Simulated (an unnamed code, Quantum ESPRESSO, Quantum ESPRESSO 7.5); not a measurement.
# Ir(100), 3 layers, 2×2 cell, C on a top site: simulated STM images

Wanted: constant-height and constant-current maps of Ir(100), 3 layers, 2×2 cell, C on a top site.

Calculated with Quantum ESPRESSO 7.5; plane-wave DFT, PBE, GBRV ultrasoft pseudopotentials (geometry and cross-check by the unnamed code with PAW datasets; geometry under PBE).

Most raw output is cut from this account.

### 1. Starting point

The cell holds 13 atoms: 12 Ir and 1 C. Cell: a = 5.431 Å, b = 5.431 Å, c = 20.840 Å, α = 90.0°, β = 90.0°, γ = 90.0°. It derives from Ir. Vacuum lies along c.

### 2. Geometry from the unnamed code

The geometry comes first, from a plane-wave PAW code, so that the later runs on this slab share one structure.

Input file input.yaml:

```yaml
crystal:
  lattice:
    - [5.4305800795, 0.0, 0.0]
    - [0.0, 5.4305800795, 0.0]
    - [0.0, 0.0, 20.84]
  atoms:
    - { symbol: Ir, position: [0.0, 0.0, 0.3598848369] }
    - { symbol: Ir, position: [0.0, 0.5, 0.3598848369] }
    - { symbol: Ir, position: [0.5, 0.0, 0.3598848369] }
    - { symbol: Ir, position: [0.5, 0.5, 0.3598848369] }
    - { symbol: Ir, position: [0.25, 0.25, 0.4520153551] }
    - { symbol: Ir, position: [0.25, 0.75, 0.4520153551] }
    - { symbol: Ir, position: [0.75, 0.25, 0.4520153551] }
    - { symbol: Ir, position: [0.75, 0.75, 0.4520153551] }
    - { symbol: Ir, position: [0.0, 0.0, 0.5441458733] }
    - { symbol: Ir, position: [0.0, 0.5, 0.5441458733] }
    - { symbol: Ir, position: [0.5, 0.0, 0.5441458733] }
    - { symbol: Ir, position: [0.5, 0.5, 0.5441458733] }
    - { symbol: C, position: [0.0, 0.0, 0.6482725528] }
kpoints:
  mp_grid: { grid: [4, 4, 1] }
hamiltonian:
  xc: pbe
scf:
  occupations: { method: fermi_dirac, width: 0.05 }
  convergence: { dr2_threshold: 1.0e-08 }
relax:
  f_tol: 0.02
  constraints: [{ sites: [0, 1, 2, 3] }]
output:
  write_potential: true
  write_density: true
  volumetric_format: npy
```

Started as:

```sh
dft run input.yaml --threads 4 --pin off --max-ram 8192MiB --backend cpu --events-out ev --progress --plain --runs-dir out
```

Wall time 66 s (4 threads of Arm Neoverse V2, shared host); peak memory 1.7 GiB.

Step by step:

```tsv
step	energy less that of the first step (eV)	largest force component (eV/Å)
1	0.0000	5.3140
2	-1.4995	3.4881
3	-0.7788	12.9729
4	-1.7613	2.4239
5	-1.8409	1.1115
6	-1.8604	0.0179
```

Relaxation step 3 was tried and not accepted.

The atoms that moved most (Å):

```tsv
atom	dx	dy	dz	length
C13	0.000	0.000	-0.281	0.281
Ir9	0.000	0.000	0.167	0.167
Ir12	0.000	0.000	-0.151	0.151
Ir10	0.000	0.000	-0.110	0.110
Ir11	0.000	0.000	-0.110	0.110
Ir8	0.015	0.015	-0.055	0.059
Ir7	0.015	-0.015	-0.055	0.059
Ir6	-0.015	0.015	-0.055	0.059
```

The relaxation lowers the energy by 143 meV an atom. Held were the atoms numbered 1, 2, 3 and 4; the forces quoted are those on the free ones.

Numbers from this step:

```
free energy             : -143461.9198 eV
energy at zero smearing : -143461.8509 eV
smearing term TS        : 0.1379 eV
Fermi energy            : 3.114 eV
symmetry operations     : 8
```

### 3. Self-consistent run

The faces differ, yet the run goes without a dipole correction: the window maps sit close to the surface, but its vacuum levels are no clean work functions.

Level of this step: plane-wave DFT, PBE, GBRV ultrasoft pseudopotentials (Quantum ESPRESSO 7.5).

Input file scf.in:

```
&control
  prefix = 'scf'
  outdir = './out'
  pseudo_dir = './pseudo'
  calculation = 'scf'
  tprnfor = .true.
/
&system
  ibrav = 0
  nat = 13
  ntyp = 2
  ecutwfc = 40
  ecutrho = 200
  occupations = 'smearing'
  smearing = 'gaussian'
  degauss = 0.01
/
&electrons
  conv_thr = 1e-07
  mixing_beta = 0.4
  electron_maxstep = 120
  mixing_mode = 'local-TF'
/
ATOMIC_SPECIES
  Ir  192.2170  ir_pbe_v1.2.uspp.F.UPF
  C   12.0110  c_pbe_v1.2.uspp.F.UPF
CELL_PARAMETERS angstrom
  5.43058007950000 0.00000000000000 0.00000000000000
  0.00000000000000 5.43058007950000 0.00000000000000
  0.00000000000000 0.00000000000000 20.84000000000000
ATOMIC_POSITIONS crystal
  Ir  0.000000000000 0.000000000000 0.359884836900
  Ir  0.000000000000 0.500000000000 0.359884836900
  Ir  0.500000000000 0.000000000000 0.359884836900
  Ir  0.500000000000 0.500000000000 0.359884836900
  Ir  0.247206082063 0.247206082063 0.449388406012
  Ir  0.247206082063 0.752793917937 0.449388406012
  Ir  0.752793917937 0.247206082063 0.449388406012
  Ir  0.752793917937 0.752793917937 0.449388406012
  Ir  -0.000000000000 0.000000000000 0.552144408379
  Ir  0.000000000000 0.500000000000 0.538857601349
  Ir  0.500000000000 0.000000000000 0.538857601349
  Ir  0.500000000000 0.500000000000 0.536907709503
  C   -0.000000000000 0.000000000000 0.634786539331
K_POINTS automatic
  4 4 1 0 0 0
```

Started as:

```sh
OMP_NUM_THREADS=1 mpirun -n 4 pw.x -nk 1 -in scf.in > scf.out
```

Numbers from this step:

| Property | Result |
| --- | --- |
| free energy | -29822.4190 eV |
| energy at zero smearing | -29822.3425 eV |
| Fermi energy | 2.870 eV |

By routine:

```tsv
routine	calls
PWSCF	1
electrons	1
c_bands	19
cegterg	114
h_psi	677
fftw	68974
vloc_psi	677
sum_band	19
calbec	815
h_psi:calbec	677
add_vuspsi	677
s_psi	677
cdiaghg	671
newd	20
```

### 4. Electrostatic potential

The electrostatic potential (plot_num = 11) is written and averaged over planes.

Input file pot.in:

```
&inputpp
  prefix = 'scf'
  outdir = './out'
  filplot = 'pot.dat'
  plot_num = 11
/
```

Started as:

```sh
OMP_NUM_THREADS=1 mpirun -n 4 pp.x -in pot.in > pot.out
```

Numbers from this step:

```
slope of the potential above                                          : -0.03703 eV/Å
upper vacuum line continued to the top atoms, over the Fermi level    : 6.044 eV
slope of the potential below                                          : -0.03726 eV/Å
lower vacuum line continued to the bottom atoms, over the Fermi level : 5.483 eV
```

Electrostatic potential energy of an electron; zero at the Fermi level. The potential energy, planar mean by z:

```tsv
z (Å)	potential energy, planar mean (eV)
0.0	5.76
0.5	5.74
1.0	5.73
1.5	5.71
2.0	5.69
2.5	5.67
3.0	5.65
3.5	5.63
4.0	5.61
4.5	5.57
5.0	5.50
5.5	5.24
6.0	4.31
6.5	0.840
7.0	-12.7
7.5	-22.4
8.0	-13.7
8.5	-5.20
9.0	-18.2
9.5	-22.5
10.0	-9.82
10.5	-6.25
11.0	-19.0
11.5	-20.0
12.0	-5.82
12.5	2.27
13.0	2.23
13.5	3.00
14.0	5.27
14.5	5.83
15.0	5.94
15.5	5.95
16.0	5.94
16.5	5.92
17.0	5.90
17.5	5.89
18.0	5.87
18.5	5.85
19.0	5.83
19.5	5.81
20.0	5.79
20.5	5.77
```

The vacuum slopes by 37 meV/Å, alike on both sides: the field of the images of an uncorrected polar slab, so these levels are no clean work functions.

### 5. Non-self-consistent run on a denser mesh

An energy window needs more k-points and empty bands than the ground state, and tightly converged tails in the vacuum.

nscf.in, as its differences from the input of step 3:

```diff
@@ -1,7 +1,6 @@
 &control
-  prefix = 'scf'
+  prefix = 'nscf'
   outdir = './out'
   pseudo_dir = './pseudo'
-  calculation = 'scf'
-  tprnfor = .true.
+  calculation = 'nscf'
 /
@@ -16,5 +15,6 @@
   degauss = 0.01
+  nbnd = 105
 /
 &electrons
-  conv_thr = 1e-07
+  conv_thr = 1e-09
   mixing_beta = 0.4
@@ -22,2 +22,3 @@
   mixing_mode = 'local-TF'
+  diago_full_acc = .true.
 /
@@ -45,2 +46,2 @@
 K_POINTS automatic
-  4 4 1 0 0 0
+  8 8 1 0 0 0
```

Started as:

```sh
cp -r out/scf.save out/nscf.save
cp out/scf.xml out/nscf.xml
OMP_NUM_THREADS=1 mpirun -n 4 pw.x -nk 1 -in nscf.in > nscf.out
```

Read from the output:

| Item | Value |
| --- | --- |
| Fermi energy | 2.848 eV |

By routine:

```tsv
routine	calls
PWSCF	1
electrons	1
c_bands	1
cegterg	51
h_psi	938
vloc_psi	938
fftw	109934
h_psi:calbec	938
calbec	938
add_vuspsi	938
s_psi	938
cdiaghg	887
g_psi	872
init_run	1
```

### 6. States from -0.5 to 0 eV

plot_num = 10 sums |ψ|² between emin and emax. In the Tersoff-Hamann picture the current is taken as proportional to this sum, best at low bias; filled states show at negative sample bias.

Input file ildos0.in:

```
&inputpp
  prefix = 'nscf'
  outdir = './out'
  filplot = 'ildos0.dat'
  plot_num = 10
  emin = 2.3475
  emax = 2.8475
/
```

Started as:

```sh
OMP_NUM_THREADS=1 mpirun -n 4 pp.x -in ildos0.in > ildos0.out
```

This step gave:

| Property | Result |
| --- | --- |
| corrugation, -0.5 to 0 eV, current set at 2.5 Å | 1.231 Å |
| decay constant κ of the states from -0.5 to 0 eV (the density falls as exp(−2κz)) | 1.338 Å⁻¹ |

Window -0.5 to 0 eV. Planar mean of the window's density against height over the top atom:

```tsv
height over the top atom (Å)	planar mean of the window's density (e/Å³)
1.50	4.8e-4
1.70	2.8e-4
1.90	1.7e-4
2.10	9.8e-5
2.30	5.8e-5
2.50	3.4e-5
2.70	2.0e-5
2.90	1.2e-5
3.10	6.9e-6
3.30	3.9e-6
3.50	2.2e-6
3.70	1.3e-6
3.90	8.6e-7
4.10	6.2e-7
4.30	4.0e-7
4.50	1.8e-7
4.70	-3.1e-9
4.90	-6.9e-8
```

Density over a1 and a2. Window -0.5 to 0 eV about the Fermi level; constant height, 2.5 Å over the top atom.

Values in units of 1e-4 e/Å³, 12 rows by 16 columns, each cell a mean:
```
1.5 1.3 1.0 0.7 0.4 0.3 0.2 0.1 0.1 0.2 0.2 0.4 0.6 0.9 1.2 1.5
1.1 1.0 0.8 0.5 0.3 0.2 0.2 0.1 0.1 0.1 0.2 0.3 0.5 0.7 1.0 1.1
0.7 0.6 0.5 0.4 0.3 0.2 0.1 0.1 0.1 0.1 0.2 0.2 0.3 0.4 0.6 0.7
0.4 0.3 0.3 0.2 0.2 0.1 0.1 0.1 0.1 0.1 0.1 0.1 0.2 0.3 0.3 0.4
0.2 0.2 0.2 0.1 0.1 0.1 0.1 0.1 0.1 0.1 0.1 0.1 0.1 0.2 0.2 0.2
0.2 0.1 0.1 0.1 0.1 0.1 0.1 0.1 0.1 0.1 0.1 0.1 0.1 0.1 0.1 0.2
0.2 0.1 0.1 0.1 0.1 0.1 0.1 0.1 0.1 0.1 0.1 0.1 0.1 0.1 0.1 0.2
0.2 0.2 0.2 0.1 0.1 0.1 0.1 0.1 0.1 0.1 0.1 0.1 0.1 0.2 0.2 0.2
0.4 0.4 0.3 0.3 0.2 0.1 0.1 0.1 0.1 0.1 0.1 0.2 0.2 0.3 0.4 0.4
0.8 0.7 0.6 0.4 0.3 0.2 0.1 0.1 0.1 0.1 0.2 0.2 0.4 0.5 0.7 0.8
1.3 1.1 0.9 0.6 0.4 0.2 0.2 0.1 0.1 0.2 0.2 0.3 0.5 0.8 1.0 1.2
1.6 1.4 1.1 0.7 0.4 0.3 0.2 0.2 0.1 0.2 0.2 0.4 0.6 1.0 1.3 1.5
```
Columns: a1 from 0 to 0.979; rows upwards: a2 from 0 to 0.979.

Tip height over the top atom over a1 and a2. Window -0.5 to 0 eV about the Fermi level; constant current, set by the mean density at 2.5 Å.

Ten even steps from '0' (1.80 Å) to '9' (3.01 Å), each cell a mean:
```
999988776543322222345567889999
999988776543322222335567788999
998887765543221112234567788899
888877665432211111233456677888
777776654322111111123445667777
666665443221100000112334556666
555544332211000000011223445555
444433221100000000001112233444
333322111000000000000011222333
222211100000000000000001112222
222111100000000000000000111222
222211100000000000000000111222
322222110000000000000001122222
433332211100000000000112233333
554443322110000000001122334445
666554432211000000112233455566
777666543321100001122344566677
888776654432111111223456677788
888887765433211112234556778888
999888766543222122334567788999
999988776543322222345567888999
999998776544322222345667889999
```
Columns: a1 from 0 to 0.979; rows upwards: a2 from 0 to 0.979.

Density of the states in the window in the ca plane at fractional y = 0.000, with atoms of Ir and C within 0.2 Å of it.

Values in Å⁻³, 8 rows by 16 columns, each cell a mean:
```
0.00 0.00 0.06 0.09 0.03 0.01 0.01 0.03 0.03 0.05 0.01 0.00 0.00 0.00 0.00 0.00
0.00 0.00 0.02 0.02 0.01 0.01 0.01 0.01 0.01 0.01 0.00 0.00 0.00 0.00 0.00 0.00
0.00 0.00 0.03 0.05 0.01 0.01 0.03 0.07 0.01 0.00 0.00 0.00 0.00 0.00 0.00 0.00
0.00 0.01 0.15 0.06 0.10 0.00 0.13 0.06 0.04 0.00 0.00 0.00 0.00 0.00 0.00 0.00
0.00 0.01 0.11 0.11 0.06 0.00 0.10 0.11 0.03 0.00 0.00 0.00 0.00 0.00 0.00 0.00
0.00 0.00 0.02 0.02 0.01 0.01 0.01 0.03 0.01 0.00 0.00 0.00 0.00 0.00 0.00 0.00
0.00 0.00 0.02 0.04 0.01 0.01 0.01 0.02 0.01 0.01 0.00 0.00 0.00 0.00 0.00 0.00
0.00 0.00 0.08 0.03 0.05 0.01 0.01 0.00 0.04 0.07 0.01 0.00 0.00 0.00 0.00 0.00
```
Columns run along c (16.0 Å, from fractional 0.21 to 0.98 of the cell), rows up along a (5.4 Å). Atoms in or near the plane, at fractional coordinates: Ir at (0.36, 0.00), Ir at (0.36, 0.50), Ir at (0.55, 0.00), Ir at (0.54, 0.50), C at (0.63, 0.00).

Shared out to the nearest atoms, the density of the states in the window (by size) has 98 % on Ir; its largest share on one atom is 11 % (Ir4), and it takes 10 of the 13 atoms to pass 80 %.

### 7. States from 0 to 0.5 eV

Input file ildos1.in:

```
&inputpp
  prefix = 'nscf'
  outdir = './out'
  filplot = 'ildos1.dat'
  plot_num = 10
  emin = 2.8475
  emax = 3.3475
/
```

Started as:

```sh
OMP_NUM_THREADS=1 mpirun -n 4 pp.x -in ildos1.in > ildos1.out
```

Read from the output:

```
corrugation, 0 to 0.5 eV, current set at 2.5 Å                                   : 1.110 Å
decay constant κ of the states from 0 to 0.5 eV (the density falls as exp(−2κz)) : 1.364 Å⁻¹
```

Window 0 to 0.5 eV. Table of planar mean of the window's density by height over the top atom:

```tsv
height over the top atom (Å)	planar mean of the window's density (e/Å³)
1.50	2.9e-4
1.70	1.6e-4
1.90	9.4e-5
2.10	5.4e-5
2.30	3.1e-5
2.50	1.8e-5
2.70	1.0e-5
2.90	6.0e-6
3.10	3.5e-6
3.30	2.0e-6
3.50	1.1e-6
3.70	6.5e-7
3.90	4.1e-7
4.10	2.8e-7
4.30	1.9e-7
4.50	1.0e-7
4.70	2.6e-8
4.90	-1.7e-8
```

Density over a1 and a2. Window 0 to 0.5 eV about the Fermi level; constant height, 2.5 Å over the top atom.

Ten even steps from '_' (0.03 × 1e-4 e/Å³) to '@' (1.00 × 1e-4 e/Å³), each cell a mean:
```
@@@@%%##**++--::....____________________....::--==++**##%%@@
%%%%##**++==--::....______________________..::::--==**####%%
##****++==--::::..________________________....::--==++++****
++++====--::::....__________________________....::----====++
------::::......______________________________....::::::----
::::::........__________________________________........::::
......________________________________________________......
____________________________________________________________
____________________________________________________________
____________________________________________________________
____________________________________________________________
____________________________________________________________
____________________________________________________________
____________________________________________________________
__..________________________________________________________
..........________________________________________..........
::::::::......________________________________........::::::
====----::::......__________________________......::----====
**++++====--::....__________________________..::::--==++++++
####****++----::..________________________....::--==++**####
@@%%%%##**==--::....____________________....::--==++**##%%%%
@@@@%%##**++--::....____________________....::--==++**%%@@@@
```
Columns: a1 from 0 to 0.979; rows upwards: a2 from 0 to 0.979.

Tip height over the top atom over a1 and a2. Window 0 to 0.5 eV about the Fermi level; constant current, set by the mean density at 2.5 Å.

Ten even steps from '0' (1.97 Å) to '9' (3.05 Å), each cell a mean:
```
999988765422100000123466788999
999887765421000000123456788999
988877654321000000012346678888
887776543210000000012345667788
777665432110000000001234456677
665544321100000000000112344556
444332110000000000000011233344
222211100000000000000000111222
111000000000000000000000000011
000000000000000010000000000000
000000000000001110000000000000
000000000000011110000000000000
100000000000000000000000000000
111110000000000000000000001111
333221100000000000000001122333
554433211000000000000012234445
666554332100000000000123455666
777765543210000000001234566777
888876654311000000012345677888
998887654321000000013456778899
999887765421100000123456788999
999988765432100001123466788999
```
Columns: a1 from 0 to 0.979; rows upwards: a2 from 0 to 0.979.

### 8. States from -1.5 to 0 eV

Input file ildos2.in:

```
&inputpp
  prefix = 'nscf'
  outdir = './out'
  filplot = 'ildos2.dat'
  plot_num = 10
  emin = 1.3475
  emax = 2.8475
/
```

Started as:

```sh
OMP_NUM_THREADS=1 mpirun -n 4 pp.x -in ildos2.in > ildos2.out
```

Numbers from this step:

```
corrugation, -1.5 to 0 eV, current set at 2.5 Å                                   : 1.311 Å
decay constant κ of the states from -1.5 to 0 eV (the density falls as exp(−2κz)) : 1.403 Å⁻¹
```

Window -1.5 to 0 eV. The planar mean of the window's density by height over the top atom:

```tsv
height over the top atom (Å)	planar mean of the window's density (e/Å³)
1.50	0.00115
1.70	6.6e-4
1.90	3.8e-4
2.10	2.2e-4
2.30	1.2e-4
2.50	7.1e-5
2.70	4.1e-5
2.90	2.4e-5
3.10	1.3e-5
3.30	7.4e-6
3.50	4.0e-6
3.70	2.2e-6
3.90	1.5e-6
4.10	1.2e-6
4.30	8.3e-7
4.50	3.7e-7
4.70	-5.0e-8
4.90	-2.5e-7
```

Tip height over the top atom over a1 and a2. Window -1.5 to 0 eV about the Fermi level; constant current, set by the mean density at 2.5 Å.

Ten even steps from '0' (1.74 Å) to '9' (3.04 Å), each cell a mean:
```
999988776543221112234567889999
999988776543211112234567788999
998887765532210011234567788889
888877665432110001123456677888
777776654321100000122345667777
666665443211000000012234556666
555544322110000000001223344555
444332211100000000000112233344
322221110000000000000001112222
111111000000000000000000111112
111100000000000000000000000111
111100000000000000000000001111
222211100000000000000000111222
333322111000000000000011222333
544443221100000000000122334444
666554432210000000011233455566
777666543321000000112344566777
888776654322110001123455677788
888887765432110001224456778888
999888766543211111234567788999
999988776543211112234567888999
999998776543211112345567889999
```
Columns: a1 from 0 to 0.979; rows upwards: a2 from 0 to 0.979.

(Part 1 of 2 ends here.)

[Logs are printed without paths, hosts, clocks, repeated set-up lines and the standing remarks that a program may print on its own settings, such as how far it seeks lower states.]

[Hosts, paths, dates, database ids (printed as entryN), source tags and the programs' standing remarks are cut or masked in the printed files.]

[Maps of the electrostatic potential energy from the unnamed code leave out the sawtooth potential of an applied field or a dipole correction, so their vacuum need not be flat; planar profiles and work functions include it.]
